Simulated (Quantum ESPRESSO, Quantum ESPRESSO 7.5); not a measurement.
## 1T-CaF2, 1 layer, stepped through the share of short-range exact exchange

What law, if any, do the results for 1T-CaF2, 1 layer follow against the share of short-range exact exchange?

Calculated with Quantum ESPRESSO 7.5; plane-wave DFT, PBE, SG15 norm-conserving pseudopotentials (geometry by pw.x at PBE, GBRV ultrasoft).

### Step 1. Starting point

The cell holds 3 atoms: 2 F and 1 Ca. Cell: a = 3.580 Å, b = 3.580 Å, c = 16.838 Å, α = 90.0°, β = 90.0°, γ = 120.0°. It derives from CaF2. Vacuum lies along c.

Set-up: Cell and atoms are relaxed under PBE (GBRV files) and held. Screened hybrids with norm-conserving files, screening 0.106 per bohr, fixed occupations, a 9×9×1 mesh with exchange on 3×3×1 q points. Levels count from the potential in the middle of the vacuum.

Members 0.15, 0.2 and 0.25 took the same steps and show in the table alone.

This sheet is a model structure: its symmetry is held, and its stability is not tested here.

### Step 2. Relaxing cell and ions of the reference

What the set-up leaves free in this member is relaxed.

ref.relax.in

```
&control
  prefix = 'ref.relax'
  outdir = './out'
  pseudo_dir = './pseudo'
  nstep = 80
  forc_conv_thr = 0.0004
  calculation = 'vc-relax'
  etot_conv_thr = 1e-06
/
&system
  ibrav = 0
  nat = 3
  ntyp = 2
  ecutwfc = 50
  ecutrho = 250
  occupations = 'smearing'
  smearing = 'fd'
  degauss = 0.004
/
&electrons
  conv_thr = 1e-09
  mixing_beta = 0.4
  electron_maxstep = 120
  mixing_mode = 'plain'
/
&ions
/
&cell
  cell_dofree = '2Dxy'
  press_conv_thr = 0.3
/
ATOMIC_SPECIES
  F   18.9984  f_pbe_v1.4.uspp.F.UPF
  Ca  40.0780  ca_pbe_v1.uspp.F.UPF
CELL_PARAMETERS angstrom
  3.58000000000000 0.00000000000000 0.00000000000000
  -1.79000000000000 3.10037094554829 0.00000000000000
  0.00000000000000 0.00000000000000 16.83794522950676
ATOMIC_POSITIONS crystal
  F   0.666666666700 0.333333333300 0.445422520252
  Ca  0.000000000000 0.000000000000 0.500000000000
  F   0.333333333300 0.666666666700 0.554577479748
K_POINTS automatic
  12 12 1 0 0 0
```

Command:

```sh
$ OMP_NUM_THREADS=1 mpirun -n 4 pw.x -nk 4 -in ref.relax.in > ref.relax.out
```

What it wrote:

```text
Program PWSCF v.7.5 starts
[citation notice left out]

     Parallel version (MPI & OpenMP), running on       4 processor cores
     Number of MPI processes:                 4
     Threads/MPI process:                     1

     MPI processes distributed on     1 nodes
[...]
Current dimensions of program PWSCF are:
     Max number of different atomic species (ntypx) = 10
     Max number of k-points (npk) =  40000
     Max angular momentum in pseudopotentials (lmaxx) =  4
     Message from routine setup:
     using ibrav=0 with symmetry is DISCOURAGED, use correct ibrav instead

     K-points division:     npool     =       4
     Subspace diagonalization in iterative solution of the eigenvalue problem:
     a serial algorithm will be used

     G-vector sticks info
     --------------------
     sticks:   dense  smooth     PW     G-vecs:    dense   smooth      PW
     Sum         793     637    187                83993    60239    9683

     Using Slab Decomposition

     bravais-lattice index     =            0
     lattice parameter (alat)  =       6.7652  a.u.
     unit-cell volume          =    1261.1954 (a.u.)^3
     number of atoms/cell      =            3
     number of atomic types    =            2
     number of electrons       =        24.00
     number of Kohn-Sham states=           16
     kinetic-energy cutoff     =      50.0000  Ry
     charge density cutoff     =     250.0000  Ry
     scf convergence threshold =      1.0E-09
     mixing beta               =       0.4000
     number of iterations used =            8  plain     mixing
     energy convergence thresh.=      1.0E-06
     force convergence thresh. =      4.0E-04
     press convergence thresh. =      3.0E-01
     Exchange-correlation= SLA  PW   PBE  PBE
                           (   1   4   3   4   0   0   0)
     nstep                     =           80

     celldm(1)=   6.765220  celldm(2)=   0.000000  celldm(3)=   0.000000
     celldm(4)=   0.000000  celldm(5)=   0.000000  celldm(6)=   0.000000

     crystal axes: (cart. coord. in units of alat)
               a(1) = (   1.000000   0.000000   0.000000 )
               a(2) = (  -0.500000   0.866025   0.000000 )
               a(3) = (   0.000000   0.000000   4.703337 )

     reciprocal axes: (cart. coord. in units 2 pi/alat)
               b(1) = (  1.000000  0.577350 -0.000000 )
               b(2) = (  0.000000  1.154701  0.000000 )
               b(3) = (  0.000000 -0.000000  0.212615 )

     PseudoPot. # 1 for F  read from file:
     ./pseudo/f_pbe_v1.4.uspp.F.UPF
     Pseudo is Ultrasoft, Zval =  7.0
     Generated by new atomic code, or converted to UPF format
     Using radial grid of  799 points,  4 beta functions with:
                l(1) =   0
                l(2) =   0
                l(3) =   1
                l(4) =   1
     Q(r) pseudized with  8 coefficients,  rinner =    0.950   0.950   0.950

     PseudoPot. # 2 for Ca read from file:
     ./pseudo/ca_pbe_v1.uspp.F.UPF
     Pseudo is Ultrasoft + core correction, Zval = 10.0
     Generated by new atomic code, or converted to UPF format
     Using radial grid of  845 points,  6 beta functions with:
                l(1) =   0
                l(2) =   0
                l(3) =   1
                l(4) =   1
                l(5) =   2
                l(6) =   2
     Q(r) pseudized with  8 coefficients,  rinner =    1.500   1.500   1.500
                                                       1.500   1.500

     atomic species   valence    mass     pseudopotential
     F                 7.00    18.99840     F ( 1.00)
     Ca               10.00    40.07800     Ca( 1.00)

     12 Sym. Ops., with inversion, found

   Cartesian axes

     site n.     atom                  positions (alat units)
         1        F      tau(   1) = (   0.5000000   0.2886751   2.0949721  )
         2        Ca     tau(   2) = (   0.0000000   0.0000000   2.3516683  )
         3        F      tau(   3) = (  -0.0000000   0.5773503   2.6083646  )

     number of k points=    19  Fermi-Dirac smearing, width (Ry)=  0.0040
                       cart. coord. in units 2pi/alat
        k(    1) = (   0.0000000   0.0000000   0.0000000), wk =   0.0138889
        k(    2) = (   0.0000000   0.0962250   0.0000000), wk =   0.0833333
        k(    3) = (   0.0000000   0.1924501   0.0000000), wk =   0.0833333
        k(    4) = (   0.0000000   0.2886751   0.0000000), wk =   0.0833333
        k(    5) = (   0.0000000   0.3849002   0.0000000), wk =   0.0833333
        k(    6) = (   0.0000000   0.4811252   0.0000000), wk =   0.0833333
        k(    7) = (   0.0000000  -0.5773503   0.0000000), wk =   0.0416667
        k(    8) = (   0.0833333   0.1443376   0.0000000), wk =   0.0833333
        k(    9) = (   0.0833333   0.2405626   0.0000000), wk =   0.1666667
        k(   10) = (   0.0833333   0.3367877   0.0000000), wk =   0.1666667
[...]
k(   19) = (   0.3333333   0.5773503   0.0000000), wk =   0.0277778

     Dense  grid:    83993 G-vectors     FFT dimensions: (  36,  36, 162)

     Smooth grid:    60239 G-vectors     FFT dimensions: (  32,  32, 144)

     Estimated max dynamical RAM per process >     136.62 MB

     Estimated total dynamical RAM >     484.96 MB

     Initial potential from superposition of free atoms

     starting charge      23.9945, renormalised to      24.0000

     negative rho (up, down):  1.288E-04 0.000E+00
     Starting wfcs are   18 randomized atomic wfcs

     total cpu time spent up to now is        1.1 secs

     per-process dynamical memory:    64.4 Mb

     Self-consistent Calculation

     iteration #  1     ecut=    50.00 Ry     beta= 0.40
     Davidson diagonalization with overlap
     ethr =  1.00E-02,  avg # of iterations =  2.0

     negative rho (up, down):  9.147E-05 0.000E+00

     total cpu time spent up to now is        2.0 secs

     total energy              =    -172.57460071 Ry
     estimated scf accuracy    <       0.45417228 Ry

     iteration #  2     ecut=    50.00 Ry     beta= 0.40
[...]
negative rho (up, down):  9.069E-05 0.000E+00

[...]
total energy              =    -172.67675009 Ry
     estimated scf accuracy    <       0.03554340 Ry

     iteration #  3     ecut=    50.00 Ry     beta= 0.40
[...]
negative rho (up, down):  1.252E-04 0.000E+00

[...]
total energy              =    -172.67695196 Ry
     estimated scf accuracy    <       0.00987824 Ry

     iteration #  4     ecut=    50.00 Ry     beta= 0.40
[...]
Self-consistent Calculation

     iteration #  1     ecut=    50.00 Ry     beta= 0.40
     Davidson diagonalization with overlap
     ethr =  1.00E-06,  avg # of iterations =  3.1

     negative rho (up, down):  1.115E-04 0.000E+00

     total cpu time spent up to now is       23.0 secs

     total energy              =    -172.67915685 Ry
     estimated scf accuracy    <       0.00002949 Ry

[...]
iteration #  7     ecut=    50.00 Ry     beta= 0.40
[...]
negative rho (up, down):  1.088E-04 0.000E+00

[...]
End of self-consistent calculation

[...]
the Fermi energy is    -0.7166 ev

!    total energy              =    -172.67915676 Ry
     estimated scf accuracy    <          4.8E-11 Ry
     smearing contrib. (-TS)   =      -0.00000000 Ry
     internal energy E=F+TS    =    -172.67915676 Ry

     The total energy is F=E-TS. E is the sum of the following terms:
     one-electron contribution =    -733.25863732 Ry
     hartree contribution      =     370.85552160 Ry
     xc contribution           =     -30.83641355 Ry
     ewald contribution        =     220.56037251 Ry

     convergence has been achieved in   7 iterations

     negative rho (up, down):  1.088E-04 0.000E+00

     Forces acting on atoms (cartesian axes, Ry/au):

     atom    1 type  1   force =    -0.00000000    0.00000000   -0.00743706
     atom    2 type  2   force =    -0.00000000    0.00000000    0.00000000
     atom    3 type  1   force =    -0.00000000   -0.00000000    0.00743706

     Total force =     0.010518     Total SCF correction =     0.000012

     Computing stress (Cartesian axis) and pressure

     negative rho (up, down):  1.088E-04 0.000E+00
          total   stress  (Ry/bohr**3)                   (kbar)     P=        4.42
   0.00003490  -0.00000000  -0.00000000            5.13       -0.00       -0.00
  -0.00000000   0.00003490  -0.00000000           -0.00        5.13       -0.00
  -0.00000000  -0.00000000   0.00002030           -0.00       -0.00        2.99

     Energy error            =      3.8E-04 Ry
     Gradient error          =      7.4E-03 Ry/Bohr
     Cell gradient error     =      5.1E+00 kbar

     number of scf cycles    =   3
     number of bfgs steps    =   2

     enthalpy           old  =    -172.6787741837 Ry
     enthalpy           new  =    -172.6791567644 Ry

     CASE: enthalpy          _new < enthalpy          _old

     new trust radius        =       0.0197562731 bohr
     new conv_thr            =       0.0000000002 Ry

     new unit-cell volume =   1274.45439 a.u.^3 (   188.85466 Ang^3 )
     density =      0.68649 g/cm^3

CELL_PARAMETERS (angstrom)
   3.598769121   0.000000000   0.000000000
  -1.799384560   3.116625481   0.000000000
   0.000000000   0.000000000  16.837945230

ATOMIC_POSITIONS (crystal)
F                0.6666666667        0.3333333333        0.4440113988
Ca              -0.0000000000        0.0000000000        0.5000000000
F                0.3333333333        0.6666666667        0.5559886012

[...]
NEW-OLD atomic charge density approx. for the potential
     New effective cutoffs (rho, wfc):  249.55   49.97

     negative rho (up, down):  1.120E-04 0.000E+00

     total cpu time spent up to now is       30.2 secs

     per-process dynamical memory:    76.8 Mb

[...]
!    total energy              =    -172.67954056 Ry
[...]
Total force =     0.005622     Total SCF correction =     0.000026
[...]
number of bfgs steps    =   3
[...]
new trust radius        =       0.0233044395 bohr
[...]
!    total energy              =    -172.67970563 Ry
[...]
Total force =     0.000030     Total SCF correction =     0.000006
[...]
number of bfgs steps    =   4
[...]
new trust radius        =       0.0009206389 bohr
[...]
!    total energy              =    -172.67970596 Ry
[...]
Total force =     0.000221     Total SCF correction =     0.000005
[...]
Self-consistent Calculation

     iteration #  1     ecut=    50.00 Ry     beta= 0.40
     Davidson diagonalization with overlap
     c_bands:  1 eigenvalues not converged
     c_bands:  1 eigenvalues not converged
     ethr =  1.00E-06,  avg # of iterations = 15.6

     negative rho (up, down):  1.098E-04 0.000E+00

     total cpu time spent up to now is       59.8 secs

     total energy              =    -172.58917999 Ry
     estimated scf accuracy    <       0.42876798 Ry

[...]
iteration # 13     ecut=    50.00 Ry     beta= 0.40
[...]
negative rho (up, down):  1.064E-04 0.000E+00

[...]
End of self-consistent calculation

          k = 0.0000 0.0000 0.0000 (  7697 PWs)   bands (ev):

   -42.1900 -25.5703 -25.4822 -23.0731 -23.0731 -22.7816  -7.5342  -7.5342
    -7.3694  -6.4128  -6.4038  -6.4038   0.8468   1.9007   2.5295   3.1466

          k =-0.0000 0.0954 0.0000 (  7689 PWs)   bands (ev):

   -42.1870 -25.5576 -25.5289 -23.0789 -23.0248 -22.8063  -7.5277  -7.5060
    -7.3594  -6.4617  -6.4248  -6.3816   0.9840   1.9761   2.6381   3.0713

          k =-0.0000 0.1909 0.0000 (  7677 PWs)   bands (ev):

   -42.1788 -25.6546 -25.5141 -23.0947 -22.9472 -22.8294  -7.5055  -7.4271
    -7.3496  -6.5832  -6.4836  -6.3123   1.3576   2.1873   2.9501   3.3431

          k =-0.0000 0.2863 0.0000 (  7653 PWs)   bands (ev):

   -42.1674 -25.8054 -25.4554 -23.1162 -23.0253 -22.6961  -7.5138  -7.3448
    -7.3121  -6.6498  -6.5696  -6.2554   1.8688   2.4221   2.9852   3.5480

          k =-0.0000 0.3818 0.0000 (  7647 PWs)   bands (ev):

   -42.1561 -25.9421 -25.3920 -23.1375 -23.1368 -22.5477  -7.6387  -7.2617
    -7.1804  -6.6708  -6.6130  -6.2517   2.3519   2.4847   3.3366   3.7635

          k =-0.0000 0.4772 0.0000 (  7650 PWs)   bands (ev):

   -42.1477 -26.0350 -25.3419 -23.2234 -23.1530 -22.4442  -7.7683  -7.1571
    -7.0515  -6.7765  -6.5287  -6.3067   2.4255   2.6700   3.7942   3.9294

[...]
the Fermi energy is    -0.9329 ev

!    total energy              =    -172.67971415 Ry
     estimated scf accuracy    <          4.7E-13 Ry
     smearing contrib. (-TS)   =      -0.00000000 Ry
     internal energy E=F+TS    =    -172.67971415 Ry

     The total energy is F=E-TS. E is the sum of the following terms:
     one-electron contribution =    -722.74661325 Ry
     hartree contribution      =     365.51226953 Ry
     xc contribution           =     -30.81128523 Ry
     ewald contribution        =     215.36591480 Ry

     convergence has been achieved in  13 iterations

     negative rho (up, down):  1.064E-04 0.000E+00

     Forces acting on atoms (cartesian axes, Ry/au):

     atom    1 type  1   force =     0.00000000   -0.00000000    0.00015637
     atom    2 type  2   force =    -0.00000000    0.00000000    0.00000000
     atom    3 type  1   force =    -0.00000000   -0.00000000   -0.00015637

     Total force =     0.000221     Total SCF correction =     0.000002

     Computing stress (Cartesian axis) and pressure

     negative rho (up, down):  1.064E-04 0.000E+00
          total   stress  (Ry/bohr**3)                   (kbar)     P=        0.06
   0.00000105  -0.00000000   0.00000000            0.15       -0.00        0.00
  -0.00000000   0.00000105   0.00000000           -0.00        0.15        0.00
   0.00000000   0.00000000  -0.00000082            0.00        0.00       -0.12

[...]
=------------------------------------------------------------------------------=
   JOB DONE.
=------------------------------------------------------------------------------=
```

It took 75 s on 4 MPI ranks of Arm Neoverse V1, shared host; peak memory 0.68 GiB.

Relaxation path:

```csv
step,energy less that of the first step (eV),largest force (eV/Å),volume (Å³)
1,0.0000,0.3079,186.89
2,-0.0060,0.2524,187.41
3,-0.0112,0.1912,187.98
4,-0.0164,0.1022,188.85
5,-0.0186,0.0005,189.90
6,-0.0186,0.0040,189.95
7,-0.0188,0.0040,189.95
```

```
cell as run  before  after  change
      a (Å)   3.580  3.609  +0.8 %
      b (Å)   3.580  3.609  +0.8 %
```

The atoms that moved most (Å, along periodic axes as changes of fractional coordinates times the final cell, across vacuum about the mean position):

```
atom     dx     dy      dz  length
  F3  0.000  0.000   0.036   0.036
  F1  0.000  0.000  -0.036   0.036
```

The relaxed structure:

```xyz
3
Lattice="3.6092 0.0000 0.0000 -1.8046 3.1256 0.0000 0.0000 0.0000 16.8379" Properties=species:S:1:pos:R:3
F     1.8046    1.0419    7.4635
Ca    0.0000    0.0000    8.4190
F     0.0000    2.0837    9.3744
```

 The last row is no step: it is a fresh SCF in the final cell with a new plane-wave basis, -0 meV from the row before.

This step gave:

```
free energy  : -2349.4272 eV
Fermi energy : -0.9329 eV
```

(Continued in part 2 of 2.)

[Logs are printed without paths, hosts, clocks, repeated set-up lines and the standing remarks that a program may print on its own settings, such as how far it seeks lower states.]

[Hosts, paths, dates, database ids (printed as entryN), source tags and the programs' standing remarks are cut or masked in the printed files.]

[Maps of the electrostatic potential energy from the unnamed code leave out the sawtooth potential of an applied field or a dipole correction, so their vacuum need not be flat; planar profiles and work functions include it.]
